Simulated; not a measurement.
# Simulated STM of Ir(110)-(1x2)-F, shortbridge site, part 2 of 2

Aim: Tersoff-Hamann images and vacuum spectra of Ir(110)-(1x2)-F, shortbridge site.

Plane-wave DFT, PBE, built-in PAW (the session's first sound run).

So far, work function, upper face (eV): step 2 (relaxing the slab) 6.07; step 3 (band densities for the images) 6.06.

### 4. Another functional: hamiltonian.xc = "lda"

This step: plane-wave DFT, LDA, built-in PAW; Tersoff-Hamann images, but for the change named below.

The geometry is kept and the functional is LDA; other changes against the main runs: but for the change named below files.

Contents of input.yaml:

```yaml
crystal:
  lattice:
    - [7.68, 0.0, 0.0]
    - [0.0, 2.7152900398, 0.0]
    - [0.0, 0.0, 23.9252425832]
  atoms:
    - { symbol: Ir, position: [0.0, 0.0, 0.3552733048] }
    - { symbol: Ir, position: [0.5, 0.0, 0.3552733048] }
    - { symbol: Ir, position: [0.25, 0.5, 0.4120186028] }
    - { symbol: Ir, position: [0.75, 0.5, 0.4120186028] }
    - { symbol: Ir, position: [0.0, 0.0, 0.4688406772] }
    - { symbol: Ir, position: [0.5, 0.0, 0.4673683318] }
    - { symbol: Ir, position: [0.2493210146, 0.5, 0.5284501152] }
    - { symbol: Ir, position: [0.7506789854, 0.5, 0.5284501152] }
    - { symbol: Ir, position: [0.0, 0.0, 0.5801856288] }
    - { symbol: Ir, position: [0.5, 0.0, 0.5771197709] }
    - { symbol: F, position: [0.0, 0.5, 0.6499529212] }
kpoints:
  mp_grid: { grid: [8, 22, 1] }
hamiltonian:
  xc: lda
scf:
  occupations: { method: fermi_dirac, width: 0.05 }
  convergence: { dr2_threshold: 1.0e-09 }
  n_extra_bands: 23
efield:
  axis: 3
  dipole_correction: true
  ramp_position: 0.97
  ramp_width: 0.06
output:
  band_densities: [{ e_range: [-1.0, 0] }, { e_range: [0, 1.0] }]
  write_potential: true
  write_density: true
  volumetric_format: npy
basis:
  ecutwfc: "600 eV"
```

Run with:

```bash
$ dft run input.yaml --threads 4 --pin off --max-ram 6144MiB --backend cpu --events-out ev --progress --plain --runs-dir out
```

Run time: 3.5 min. Hardware: 4 threads of Arm Neoverse V2, shared host; peak memory 5.9 GiB.

This step gave:

* energy at zero smearing: -117417.6593 eV
* work function, upper face: 6.415 eV
* work function, lower face: 5.324 eV
* dipole along the normal: -0.1257 e·Å
* decay constant at -1 V: 1.462 Å⁻¹
* decay constant at +1 V: 1.344 Å⁻¹
* step between the vacuum levels: 1.091 eV

Tip height over the top atom over a1 and a2. Constant current at the density 5.646e-07 e/Å^3, sample bias -1 V.

Ten even steps from '0' (3.31 Å) to '9' (3.74 Å):
```
8875310001111000024688
8875310001111000024688
8875310001111000024688
9875310001111000025788
9875310001111000125789
9976310001111000135789
9986410001111000135789
9986410001111000135799
9986410001111000135799
9986420001111000135799
9986420001111000135799
9986420000111000135799
9986420001111000135799
9986420001111000135799
9986410001111000135799
9986410001111000135799
9986410001111000135789
9976310001111000135789
9875310001111000125789
9875310001111000025788
8875310001111000024688
8875310001111000024688
8875310001111000024688
8875310001111000024688
```
Columns: a1 from 0 to 0.984; rows upwards: a2 from 0 to 0.958.

Tip height over the top atom over a1 and a2. Constant current at the density 1.495e-06 e/Å^3, sample bias +1 V.

Ten even steps from '0' (3.36 Å) to '9' (3.68 Å):
```
8764100123444310013577
8764100123444310013578
8764200123444310013578
8864200123444310013678
8864200123444210013678
9875200123444210014689
9875200123444210014689
9975200123444210024689
9975200123443210024789
9975300023443210024789
9985300023443210024799
9985300023443210024799
9985300023443210024799
9975300023443210024789
9975200123443210024789
9975200123444210024689
9875200123444210014689
9875200123444210014689
8864200123444210013678
8864200123444310013678
8764200123444310013578
8764100123444310013578
8764100123444310013577
8764100123444310013577
```
Columns: a1 from 0 to 0.984; rows upwards: a2 from 0 to 0.958.

The work function comes to 6.41 eV, +0.36 eV from the first level.

### 5. Another functional: hamiltonian.xc = "r2scan"

This step: plane-wave DFT, r2SCAN, built-in PAW; Tersoff-Hamann images, but for the change named below.

The geometry is kept and the functional is r2SCAN; other changes against the main runs: but for the change named below files.

Changes to input.yaml since step 4:

```diff
@@ -20,3 +20,3 @@
 hamiltonian:
-  xc: lda
+  xc: r2scan
 scf:
```

Run time: 6.4 min. Hardware: 4 threads; peak memory 5.1 GiB; 26 min of CPU time.

This step gave:

```yaml
energy_at_zero_smearing: -120288.2392 eV
work_function_upper_face: 6.190 eV
work_function_lower_face: 4.973 eV
dipole_along_the_normal: -0.1402 e·Å
decay_constant_at_minus_1_v: 1.449 Å⁻¹
decay_constant_at_plus_1_v: 1.333 Å⁻¹
step_between_the_vacuum_levels: 1.217 eV
```

Tip height over the top atom over a1 and a2. Constant current at the density 4.558e-07 e/Å^3, sample bias -1 V.

Ten even steps from '_' (3.33 Å) to '@' (3.73 Å):
```
%%%%##++--..______........________::==**##%%
%%%%##++--..______........________::==**##%%
%%%%##++--..______........________::==**%%%%
%%%%##++--..______........________::==**%%%%
@@%%##++--..______........________::++##%%@@
@@%%##++--..______........________::++##%%@@
@@@@##**--..______........______..--++##%%@@
@@@@%%**--..______........______..--++##%%@@
@@@@%%**==..______........______..--++##@@@@
@@@@%%**==..______........______..--++##@@@@
@@@@%%**==..______........______..--++##@@@@
@@@@%%**==..______........______..--++##@@@@
@@@@%%**==..______........______..--++##@@@@
@@@@%%**==..______........______..--++##@@@@
@@@@%%**==..______........______..--++##@@@@
@@@@%%**--..______........______..--++##%%@@
@@@@##**--..______........______..--++##%%@@
@@%%##++--..______........________::++##%%@@
@@%%##++--..______........________::++##%%@@
%%%%##++--..______........________::==**%%%%
%%%%##++--..______........________::==**%%%%
%%%%##++--..______........________::==**##%%
%%%%##++--..______........________::==**##%%
%%%%**++--..______........________::==**##%%
```
Columns: a1 from 0 to 0.984; rows upwards: a2 from 0 to 0.958.

Tip height over the top atom over a1 and a2. Constant current at the density 1.253e-06 e/Å^3, sample bias +1 V.

Ten even steps from '0' (3.35 Å) to '9' (3.63 Å):
```
7653001357887641002467
7753001357887641002467
7753101357887641002467
8753101357887641002578
8763101357887641003578
8864101357887641013578
9864101357887631013689
9874201357887631013689
9974201357887631013689
9975201357887631014689
9975201357887631014689
9975201357887631014689
9975201357887631014689
9975201357887631014689
9974201357887631013689
9874201357887631013689
9864101357887631013689
8864101357887641013578
8763101357887641003578
8753101357887641002578
7753101357887641002467
7753001357887641002467
7653001357887641002467
7653001357887641002467
```
Columns: a1 from 0 to 0.984; rows upwards: a2 from 0 to 0.958.

The work function comes to 6.19 eV, +0.13 eV from the first level.

### 6. Varying the input

This step: plane-wave DFT, PBE, built-in PAW; Tersoff-Hamann images.

A run with a changed input: it repeats the earlier run that gave the images with kpoints.mp_grid.grid from [8, 22, 1] to [2, 6, 1]; its output block differs too.

Changes to input.yaml since step 5:

```diff
@@ -18,5 +18,5 @@
 kpoints:
-  mp_grid: { grid: [8, 22, 1] }
+  mp_grid: { grid: [2, 6, 1] }
 hamiltonian:
-  xc: r2scan
+  xc: pbe
 scf:
```

The job ended after 27 s (4 threads; peak memory 2.2 GiB).

```tsv
quantity	this run	earlier run	difference
work function, upper face (eV)	6.048	6.057	-0.0099
work function, lower face (eV)	4.983	4.962	0.021
dipole along the normal (e·Å)	-0.1227	-0.1262	0.0035
decay constant at -1 V (Å⁻¹)	1.412	1.424	-0.011
corrugation at -1 V, setpoint from 3.5 Å (Å)	0.3946	0.4206	-0.026
decay constant at +1 V (Å⁻¹)	1.312	1.307	0.0057
corrugation at +1 V, setpoint from 3.5 Å (Å)	0.3452	0.3092	0.036
```

What moves beyond 0.01 in its unit (for the dipole 0.5 % and 5e-5 e·Å, for corrugations under 0.1 Å a tenth of their size): dipole along the normal (+0.00352 e·Å), corrugation at +1 V, setpoint from 3.5 Å (+0.036 Å), corrugation at -1 V, setpoint from 3.5 Å (-0.026 Å), work function, lower face (+0.0206 eV) and decay constant at -1 V (-0.0115 Å⁻¹).

The change shows in the results, which are not taken further.

### 7. Results

| Item | Value |
| --- | --- |
| work function | 6.06 eV |
| filled states, sample bias -0.3 V, setpoint the mean density at 3.5 Å | corrugation 0.41 Å, highest over F |
| filled states, sample bias -1 V, setpoint the mean density at 3.5 Å | corrugation 0.42 Å, highest over F |
| filled states, sample bias -2 V, setpoint the mean density at 3.5 Å | corrugation 0.42 Å, highest over F |
| empty states, sample bias +0.3 V, setpoint the mean density at 3.5 Å | corrugation 0.29 Å, highest over Ir |
| empty states, sample bias +1 V, setpoint the mean density at 3.5 Å | corrugation 0.31 Å, highest over F |
| empty states, sample bias +2 V, setpoint the mean density at 3.5 Å | corrugation 0.34 Å, highest over F |

The bright spots lie over F in the filled states and over Ir or, by bias and height, over F in the empty states, with corrugations from 0.29 to 0.42 Å. Between 3 and 5 Å the density falls as exp(−2κz) with κ from 1.28 to 1.44 Å⁻¹, so the current drops by a factor of 13 to 18 per ångström. The Tersoff-Hamann model takes an s-wave tip and leaves out forces between tip and sample. The in-plane cell was held at the value typed in, not relaxed. Spin-orbit coupling is left out, which matters for the bands of elements this heavy.

[Logs are printed without paths, hosts, clocks, repeated set-up lines and the standing remarks that a program may print on its own settings, such as how far it seeks lower states.]

[Hosts, paths, dates, database ids (printed as entryN), source tags and the programs' standing remarks are cut or masked in the printed files.]
